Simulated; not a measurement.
# linear Y chain under tension and compression, part 2 of 3

Wanted: energy, moment and open channels of the linear Y chain from 12 % compression to 30 % stretch.

DFT PBE, plane waves, PAW; relaxation of a chain's period (the session's first sound run).

So far. Step 2 (Relaxation of atoms and period): The cell's length comes to 3.013 Å with no moment. That is -15 % against the start, more than a small adjustment.

**3. At a set period, period over the relaxed period 0.88, k-mesh 1×1×31**

This step: DFT PBE, plane waves, PAW; channels and complex bands of a perfect chain.

The period is set to 0.88 times the relaxed one: shorter bonds widen the bands.

The cell differs from the one that the last finished run ended in (c 3.013 → 2.651 Å).

Input file input.yaml:

```yaml
crystal:
  lattice:
    - [12.0, 0.0, 0.0]
    - [0.0, 12.0, 0.0]
    - [0.0, 0.0, 2.6510902721]
  atoms:
    - { symbol: "Y", position: [0.5, 0.5, 0.0], spin: 1.0 }
magnetization:
  spin_polarized: true
kpoints:
  mp_grid: { grid: [1, 1, 31] }
scf:
  occupations: { method: fermi_dirac, width: 0.05 }
hamiltonian:
  xc: pbe
output:
  transmission:
    e_range: [-2, 2]
    de: 0.035
    kmesh: [1, 1]
    reduced_basis: true
    leads: [[0, 0]]
  stress: true
```

Command:

```sh
$ dft run input.yaml --threads 8 --pin off --max-ram 16384MiB --backend cpu --events-out ev --progress --plain --runs-dir out
```

Numbers of over 12 decimals in the logs are rounded to 6 here.

Log:

```text
[...]
Crystal: 1 atoms, lattice volume = 381.757 Å³
Basis set: ecut = 420 eV, 7505 PW (Γ)
Bands: 10, of which v1, the nominal top of the filled ones, is band 6 counted from 1 (5 counted from 0)
Symmetry: 16 space group operations
[...]
k-points: 16 of 31
[...]
Starting moments: Σ|m| = 1 μB on 1 of 1 site
[...]
SCF iter   1: F=—  HF=-3845.474561 eV  |F-HF|=—  |Δ(HF+E_count)|=         —  Δρ=1.04e-2 (↑8.00e-3 ↓1.04e-2)  dr2=2.81e0  dr2_m=5.34e-2  M=0.331 μB ∫|m|=0.331 μB  β_m=0.30  ethr=3.10e-3  ⟨swp⟩=6.6  Hψ=2305  notcnv=0
[...]
SCF iter  11: F=-3845.550408 eV  HF=-3845.550408 eV  |F-HF|=1.27e-11  |Δ(HF+E_count)|=  3.41e-10  Δρ=2.20e-8 (↑2.20e-8 ↓1.37e-8)  dr2=4.04e-12  dr2_m=7.51e-13  M=0.000 μB ∫|m|=0.000 μB  ethr=7.15e-12  ⟨swp⟩=1.7  Hψ=1199  notcnv=0
SCF 1 converged in 11 iterations: F = -3845.550408 eV  dr2 = 4.04e-12
[...]
WARN: the starting moments were not kept: the SCF closed with an absolute magnetisation of 3.1e-6 μB, where they sum to 1 μB in size (1 site). That is at most 0.1 of that sum. Measured as dr2_m measures the in/out step, that magnetisation stands 3.7e-12 eV from none, at or under the dr2_threshold of 1.0e-7 eV: it is no larger than a step whose dr2_m would equal this threshold. The system may hold no moment; this SCF  [...]
transmission: 8 of 48 steps passed
transmission: 12 of 48 steps passed
[...]
transmission: 48 of 48 steps passed
SCF converged after 11 iterations
Magnetization: 0.0000 μB (5.5000 up, 5.5000 down)
Absolute magnetization: 0.0000 μB (∫|ρ↑−ρ↓|, with the PAW one-centre terms)
[...]
Per-site moments (μB) at R_I (Å): [(1.6045633849963113e-6, 1.093575)]
Free energy (F): -3845.550408 eV
[...]
Internal energy: -3845.537971 eV  (E = F + TS)
E sigma→0 (E₀):  -3845.544189 eV
Entropy (-TS):   -0.012437 eV (-12.437 meV/atom)
Fermi energy:    -1.831864 eV
[...]
--- Stress (GPa, compression-positive) ---
       -0.004826       0.000000       0.000000
        0.000000      -0.004826       0.000000
        0.000000       0.000000       1.287955
  P = ⅓ Tr σ = 0.4261 GPa (4.261 kbar)
--- Band table (eV; the first three rows and the last of 32) ---
[...]
--- Transmission ---
  basis      : 1265 plane waves across, 4 finite elements along
  points     : 1, standing for a mesh of 1 x 1
  filling    : by the input's occupations and mesh, since the crystals that have channels conduct as metals do. If one of these is a semiconductor, that mesh has misplaced its level
  energies   : 115 from -2.000000 to 1.990000 eV about the Fermi level, 0.035000 eV apart; the leads are filled to 0.000000 eV, and channels, transmission and decay are at -0.005000 eV
  crystal 0  : Y1, at the sites [0, 0], period 2.6511 Å: whole cells are its period
    offset         : up to 0.0000 Å between an atom of the period and one for which it stands
    filled         : 7.9 meV under the level at which it is neutral
    channels       : 4.000000e0 up, 4.000000e0 down
    conductance    : 2.1522e14 S/m² at 300 K; may be off by some 0.0 % by where its bands' edges are placed, 0.0 % from the distance to neutral
```

It took 66 s on 8 threads of Arm Neoverse V1, shared host; peak memory 1.2 GiB.

This step gave:

```yaml
energy_at_zero_smearing: -3845.5442 eV
channels_at_the_energy_nearest_the_fermi_level_spin_up: 4
channels_at_the_energy_nearest_the_fermi_level_spin_down: 4
conductance_of_the_lead_as_this_run_defines_it: 4.000 G₀
band_gap: 0 eV
```

Open channels of the lead against energy, zero at the Fermi level:

| energy (eV) | spin up | spin down |
| --- | --- | --- |
| -2.000 | 1 | 1 |
| -1.790 | 1 | 1 |
| -1.615 | 1 | 1 |
| -1.405 | 1 | 1 |
| -1.195 | 1 | 1 |
| -0.985 | 1 | 1 |
| -0.810 | 3 | 3 |
| -0.600 | 3 | 3 |
| -0.390 | 4 | 4 |
| -0.215 | 4 | 4 |
| -0.005 | 4 | 4 |
| 0.205 | 4 | 4 |
| 0.415 | 4 | 4 |
| 0.590 | 6 | 6 |
| 0.800 | 6 | 6 |
| 1.010 | 4 | 4 |
| 1.185 | 4 | 4 |
| 1.395 | 4 | 4 |
| 1.605 | 4 | 4 |
| 1.815 | 4 | 4 |

At the computed energy nearest the Fermi level there are 4 spin-up and 4 spin-down channels, and the thermal average gives 4.00 G₀.

**4. The chain at a fixed length, period over the relaxed period 0.92, k-mesh 1×1×29**

The period is set to 0.92 times the relaxed one: shorter bonds widen the bands.

The cell differs from the one that the last finished run ended in (c 2.651 → 2.772 Å).

input.yaml: that of step 3 with these lines changed.

```diff
@@ -4,3 +4,3 @@
     - [0.0, 12.0, 0.0]
-    - [0.0, 0.0, 2.6510902721]
+    - [0.0, 0.0, 2.7715943754]
   atoms:
@@ -10,3 +10,3 @@
 kpoints:
-  mp_grid: { grid: [1, 1, 31] }
+  mp_grid: { grid: [1, 1, 29] }
 scf:
```

Log:

```text
[...]
Crystal: 1 atoms, lattice volume = 399.110 Å³
Basis set: ecut = 420 eV, 7865 PW (Γ)
Bands: 10, of which v1, the nominal top of the filled ones, is band 6 counted from 1 (5 counted from 0)
Symmetry: 16 space group operations
[...]
k-points: 15 of 29
[...]
Starting moments: Σ|m| = 1 μB on 1 of 1 site
[...]
--- Transmission ---
  basis      : 1265 plane waves across, 4 finite elements along
  points     : 1, standing for a mesh of 1 x 1
[...]
crystal 0  : Y1, at the sites [0, 0], period 2.7716 Å: whole cells are its period
[...]
filled         : 2.6 meV over the level at which it is neutral
    channels       : 4.000000e0 up, 4.000000e0 down
[...]
[key lines of the parts left out:]
SCF converged after 12 iterations
Magnetization: 0.0000 μB (5.5000 up, 5.5000 down)
Free energy (F): -3845.654452 eV
Fermi energy:    -1.860207 eV
P = ⅓ Tr σ = 0.2367 GPa (2.367 kbar)
```

Run time: 68 s. Hardware: 8 threads; peak memory 1.2 GiB.

At the computed energy nearest the Fermi level there are 4 spin-up and 4 spin-down channels, and the thermal average gives 4.00 G₀.

**5. At a set period, period over the relaxed period 0.96, k-mesh 1×1×28**

The period is set to 0.96 times the relaxed one: shorter bonds widen the bands.

The cell differs from the one that the last finished run ended in (c 2.772 → 2.892 Å).

input.yaml: that of step 4 with these lines changed.

```diff
@@ -4,3 +4,3 @@
     - [0.0, 12.0, 0.0]
-    - [0.0, 0.0, 2.7715943754]
+    - [0.0, 0.0, 2.8920984787]
   atoms:
@@ -10,3 +10,3 @@
 kpoints:
-  mp_grid: { grid: [1, 1, 29] }
+  mp_grid: { grid: [1, 1, 28] }
 scf:
```

Log:

```text
[...]
Crystal: 1 atoms, lattice volume = 416.462 Å³
Basis set: ecut = 420 eV, 8121 PW (Γ)
Bands: 10, of which v1, the nominal top of the filled ones, is band 6 counted from 1 (5 counted from 0)
Symmetry: 16 space group operations
[...]
k-points: 15 of 28
[...]
Starting moments: Σ|m| = 1 μB on 1 of 1 site
[...]
--- Transmission ---
  basis      : 1265 plane waves across, 4 finite elements along
  points     : 1, standing for a mesh of 1 x 1
[...]
crystal 0  : Y1, at the sites [0, 0], period 2.8921 Å: whole cells are its period
[...]
filled         : 0.6 meV under the level at which it is neutral
    channels       : 4.000000e0 up, 4.000000e0 down
[...]
[key lines of the parts left out:]
SCF converged after 14 iterations
Magnetization: 0.0000 μB (5.5000 up, 5.5000 down)
Free energy (F): -3845.705839 eV
Fermi energy:    -1.847473 eV
P = ⅓ Tr σ = 0.0864 GPa (0.864 kbar)
```

Elapsed: 59 s, on 8 threads; peak memory 1.1 GiB.

At the computed energy nearest the Fermi level there are 4 spin-up and 4 spin-down channels, and the thermal average gives 4.00 G₀.

**6. At a set period, period over the relaxed period 1, k-mesh 1×1×27**

The period is set to 1.0 times the relaxed one, as the point of reference.

input.yaml: that of step 5 with these lines changed.

```diff
@@ -4,3 +4,3 @@
     - [0.0, 12.0, 0.0]
-    - [0.0, 0.0, 2.8920984787]
+    - [0.0, 0.0, 3.0126025819]
   atoms:
@@ -10,3 +10,3 @@
 kpoints:
-  mp_grid: { grid: [1, 1, 28] }
+  mp_grid: { grid: [1, 1, 27] }
 scf:
```

Log:

```text
[...]
Crystal: 1 atoms, lattice volume = 433.815 Å³
Basis set: ecut = 420 eV, 8419 PW (Γ)
Bands: 10, of which v1, the nominal top of the filled ones, is band 6 counted from 1 (5 counted from 0)
Symmetry: 16 space group operations
[...]
k-points: 14 of 27
[...]
Starting moments: Σ|m| = 1 μB on 1 of 1 site
[...]
--- Transmission ---
  basis      : 1265 plane waves across, 4 finite elements along
  points     : 1, standing for a mesh of 1 x 1
[...]
crystal 0  : Y1, at the sites [0, 0], period 3.0126 Å: whole cells are its period
[...]
filled         : 9.4 meV over the level at which it is neutral
    channels       : 4.000000e0 up, 4.000000e0 down
[...]
[key lines of the parts left out:]
SCF converged after 19 iterations
Magnetization: 0.0301 μB (5.5150 up, 5.4850 down)
Free energy (F): -3845.716932 eV
Fermi energy:    -1.809447 eV
P = ⅓ Tr σ = -0.0278 GPa (-0.278 kbar)
```

Run time: 65 s. Hardware: 8 threads; peak memory 1.1 GiB.

Table of open channels of the lead by energy, zero at the Fermi level:

| energy (eV) | spin up | spin down |
| --- | --- | --- |
| -2.000 | 1 | 1 |
| -1.790 | 1 | 1 |
| -1.615 | 1 | 1 |
| -1.405 | 1 | 1 |
| -1.195 | 1 | 1 |
| -0.985 | 1 | 1 |
| -0.810 | 1 | 1 |
| -0.600 | 1 | 1 |
| -0.390 | 3 | 3 |
| -0.215 | 3 | 3 |
| -0.005 | 4 | 4 |
| 0.205 | 4 | 4 |
| 0.415 | 4 | 4 |
| 0.590 | 6 | 6 |
| 0.800 | 4 | 4 |
| 1.010 | 4 | 4 |
| 1.185 | 4 | 4 |
| 1.395 | 4 | 4 |
| 1.605 | 4 | 4 |
| 1.815 | 3 | 3 |

At the computed energy nearest the Fermi level there are 4 spin-up and 4 spin-down channels, and the thermal average gives 4.00 G₀.

**7. At a set period, period over the relaxed period 1.04, k-mesh 1×1×26**

The period is set to 1.04 times the relaxed one: longer bonds narrow the bands.

The cell differs from the one that the last finished run ended in (c 3.013 → 3.133 Å).

input.yaml: that of step 6 with these lines changed.

```diff
@@ -4,3 +4,3 @@
     - [0.0, 12.0, 0.0]
-    - [0.0, 0.0, 3.0126025819]
+    - [0.0, 0.0, 3.1331066852]
   atoms:
@@ -10,3 +10,3 @@
 kpoints:
-  mp_grid: { grid: [1, 1, 27] }
+  mp_grid: { grid: [1, 1, 26] }
 scf:
```

Log:

```text
[...]
Crystal: 1 atoms, lattice volume = 451.167 Å³
Basis set: ecut = 420 eV, 8811 PW (Γ)
Bands: 10, of which v1, the nominal top of the filled ones, is band 6 counted from 1 (5 counted from 0)
Symmetry: 16 space group operations
[...]
k-points: 14 of 26
[...]
Starting moments: Σ|m| = 1 μB on 1 of 1 site
[...]
--- Transmission ---
  basis      : 1265 plane waves across, 4 finite elements along
  points     : 1, standing for a mesh of 1 x 1
[...]
crystal 0  : Y1, at the sites [0, 0], period 3.1331 Å: whole cells are its period
[...]
filled         : 0.6 meV under the level at which it is neutral
    channels       : 4.000000e0 up, 3.000000e0 down
[...]
[key lines of the parts left out:]
SCF converged after 12 iterations
Magnetization: 0.4279 μB (5.7140 up, 5.2860 down)
Free energy (F): -3845.701039 eV
Fermi energy:    -1.816544 eV
P = ⅓ Tr σ = -0.0889 GPa (-0.889 kbar)
```

Run time: 60 s. Hardware: 8 threads; peak memory 1.1 GiB; 5.8 min of CPU time.

At the computed energy nearest the Fermi level there are 4 spin-up and 3 spin-down channels, and the thermal average gives 3.50 G₀. The change of length costs 0.016 eV a cell and leaves an absolute moment of 0.43 μB a cell.

Between step 3 and this run (period over the relaxed period 1.04 and k-mesh 1×1×26) the value for the conductance of the lead as this run defines it moves from 4.00 G₀ to 3.50 G₀ (-12 %).

**8. At a set period, period over the relaxed period 1.08, k-mesh 1×1×25**

The period is set to 1.08 times the relaxed one: longer bonds narrow the bands.

The cell differs from the one that the last finished run ended in (c 3.133 → 3.254 Å).

input.yaml: that of step 7 with these lines changed.

```diff
@@ -4,3 +4,3 @@
     - [0.0, 12.0, 0.0]
-    - [0.0, 0.0, 3.1331066852]
+    - [0.0, 0.0, 3.2536107885]
   atoms:
@@ -10,3 +10,3 @@
 kpoints:
-  mp_grid: { grid: [1, 1, 26] }
+  mp_grid: { grid: [1, 1, 25] }
 scf:
```

Log:

```text
[...]
Crystal: 1 atoms, lattice volume = 468.520 Å³
Basis set: ecut = 420 eV, 9179 PW (Γ)
Bands: 10, of which v1, the nominal top of the filled ones, is band 6 counted from 1 (5 counted from 0)
Symmetry: 16 space group operations
[...]
k-points: 13 of 25
[...]
Starting moments: Σ|m| = 1 μB on 1 of 1 site
[...]
--- Transmission ---
  basis      : 1265 plane waves across, 5 finite elements along
  points     : 1, standing for a mesh of 1 x 1
[...]
crystal 0  : Y1, at the sites [0, 0], period 3.2536 Å: whole cells are its period
[...]
filled         : 16.7 meV under the level at which it is neutral
    channels       : 4.000000e0 up, 1.000000e0 down
[...]
[key lines of the parts left out:]
SCF converged after 20 iterations
Magnetization: 1.7080 μB (6.3540 up, 4.6460 down)
Free energy (F): -3845.675078 eV
Fermi energy:    -1.928815 eV
P = ⅓ Tr σ = -0.0539 GPa (-0.539 kbar)
```

Wall time 78 s (8 threads); peak memory 1.3 GiB.

At the computed energy nearest the Fermi level there are 4 spin-up and 1 spin-down channels, and the thermal average gives 2.51 G₀. The change of length costs 0.041 eV a cell and leaves an absolute moment of 1.71 μB a cell.

Between step 3 and this run (period over the relaxed period 1.08 and k-mesh 1×1×25) the value for the conductance of the lead as this run defines it moves from 4.00 G₀ to 2.51 G₀ (-37 %).

**9. The chain at a fixed length, period over the relaxed period 1.13, k-mesh 1×1×24**

The period is set to 1.13 times the relaxed one: longer bonds narrow the bands.

The cell differs from the one that the last finished run ended in (c 3.254 → 3.404 Å).

input.yaml: that of step 8 with these lines changed.

```diff
@@ -4,3 +4,3 @@
     - [0.0, 12.0, 0.0]
-    - [0.0, 0.0, 3.2536107885]
+    - [0.0, 0.0, 3.4042409176]
   atoms:
@@ -10,3 +10,3 @@
 kpoints:
-  mp_grid: { grid: [1, 1, 25] }
+  mp_grid: { grid: [1, 1, 24] }
 scf:
```

Log:

```text
[...]
Crystal: 1 atoms, lattice volume = 490.211 Å³
Basis set: ecut = 420 eV, 9619 PW (Γ)
Bands: 10, of which v1, the nominal top of the filled ones, is band 6 counted from 1 (5 counted from 0)
Symmetry: 16 space group operations
[...]
k-points: 13 of 24
[...]
Starting moments: Σ|m| = 1 μB on 1 of 1 site
[...]
--- Transmission ---
  basis      : 1265 plane waves across, 5 finite elements along
  points     : 1, standing for a mesh of 1 x 1
[...]
crystal 0  : Y1, at the sites [0, 0], period 3.4042 Å: whole cells are its period
[...]
filled         : 8.8 meV under the level at which it is neutral
    channels       : 4.000000e0 up, 1.000000e0 down
[...]
[key lines of the parts left out:]
SCF converged after 11 iterations
Magnetization: 1.6405 μB (6.3203 up, 4.6797 down)
Free energy (F): -3845.631936 eV
Fermi energy:    -1.958443 eV
P = ⅓ Tr σ = -0.1547 GPa (-1.547 kbar)
```

Elapsed: 74 s, on 8 threads; peak memory 1.2 GiB; 6.9 min of CPU time.

The open channels of the lead by energy, zero at the Fermi level:

| energy (eV) | spin up | spin down |
| --- | --- | --- |
| -2.00 | 1 | 0 |
| -1.90 | 1 | 1 |
| -1.79 | 1 | 1 |
| -1.69 | 1 | 1 |
| -1.58 | 1 | 1 |
| -1.48 | 1 | 1 |
| -1.37 | 1 | 1 |
| -1.23 | 1 | 1 |
| -1.12 | 1 | 1 |
| -1.02 | 1 | 1 |
| -0.92 | 1 | 1 |
| -0.81 | 3 | 1 |
| -0.70 | 3 | 1 |
| -0.60 | 3 | 1 |
| -0.49 | 3 | 1 |
| -0.39 | 3 | 1 |
| -0.28 | 4 | 1 |
| -0.18 | 4 | 1 |
| -0.07 | 4 | 1 |
| -0.01 | 4 | 1 |
| 0.07 | 4 | 1 |
| 0.17 | 6 | 1 |
| 0.28 | 6 | 3 |
| 0.38 | 6 | 4 |
| 0.48 | 4 | 4 |
| 0.59 | 3 | 4 |
| 0.69 | 3 | 5 |
| 0.80 | 3 | 6 |
| 0.91 | 3 | 6 |
| 1.01 | 4 | 6 |
| 1.11 | 2 | 3 |
| 1.22 | 0 | 3 |
| 1.36 | 0 | 3 |
| 1.47 | 0 | 3 |
| 1.57 | 0 | 1 |
| 1.68 | 0 | 1 |
| 1.78 | 0 | 1 |
| 1.89 | 0 | 1 |
| 1.99 | 0 | 1 |

At the computed energy nearest the Fermi level there are 4 spin-up and 1 spin-down channels, and the thermal average gives 2.50 G₀. The change of length costs 0.084 eV a cell and leaves an absolute moment of 1.64 μB a cell.

Between step 3 and this run (period over the relaxed period 1.13 and k-mesh 1×1×24) the value for the conductance of the lead as this run defines it moves from 4.00 G₀ to 2.50 G₀ (-37 %).

[end of part 2 of 3]

[Logs are printed without paths, hosts, clocks, repeated set-up lines and the standing remarks that a program may print on its own settings, such as how far it seeks lower states.]

[Hosts, paths, dates, database ids (printed as entryN), source tags and the programs' standing remarks are cut or masked in the printed files.]
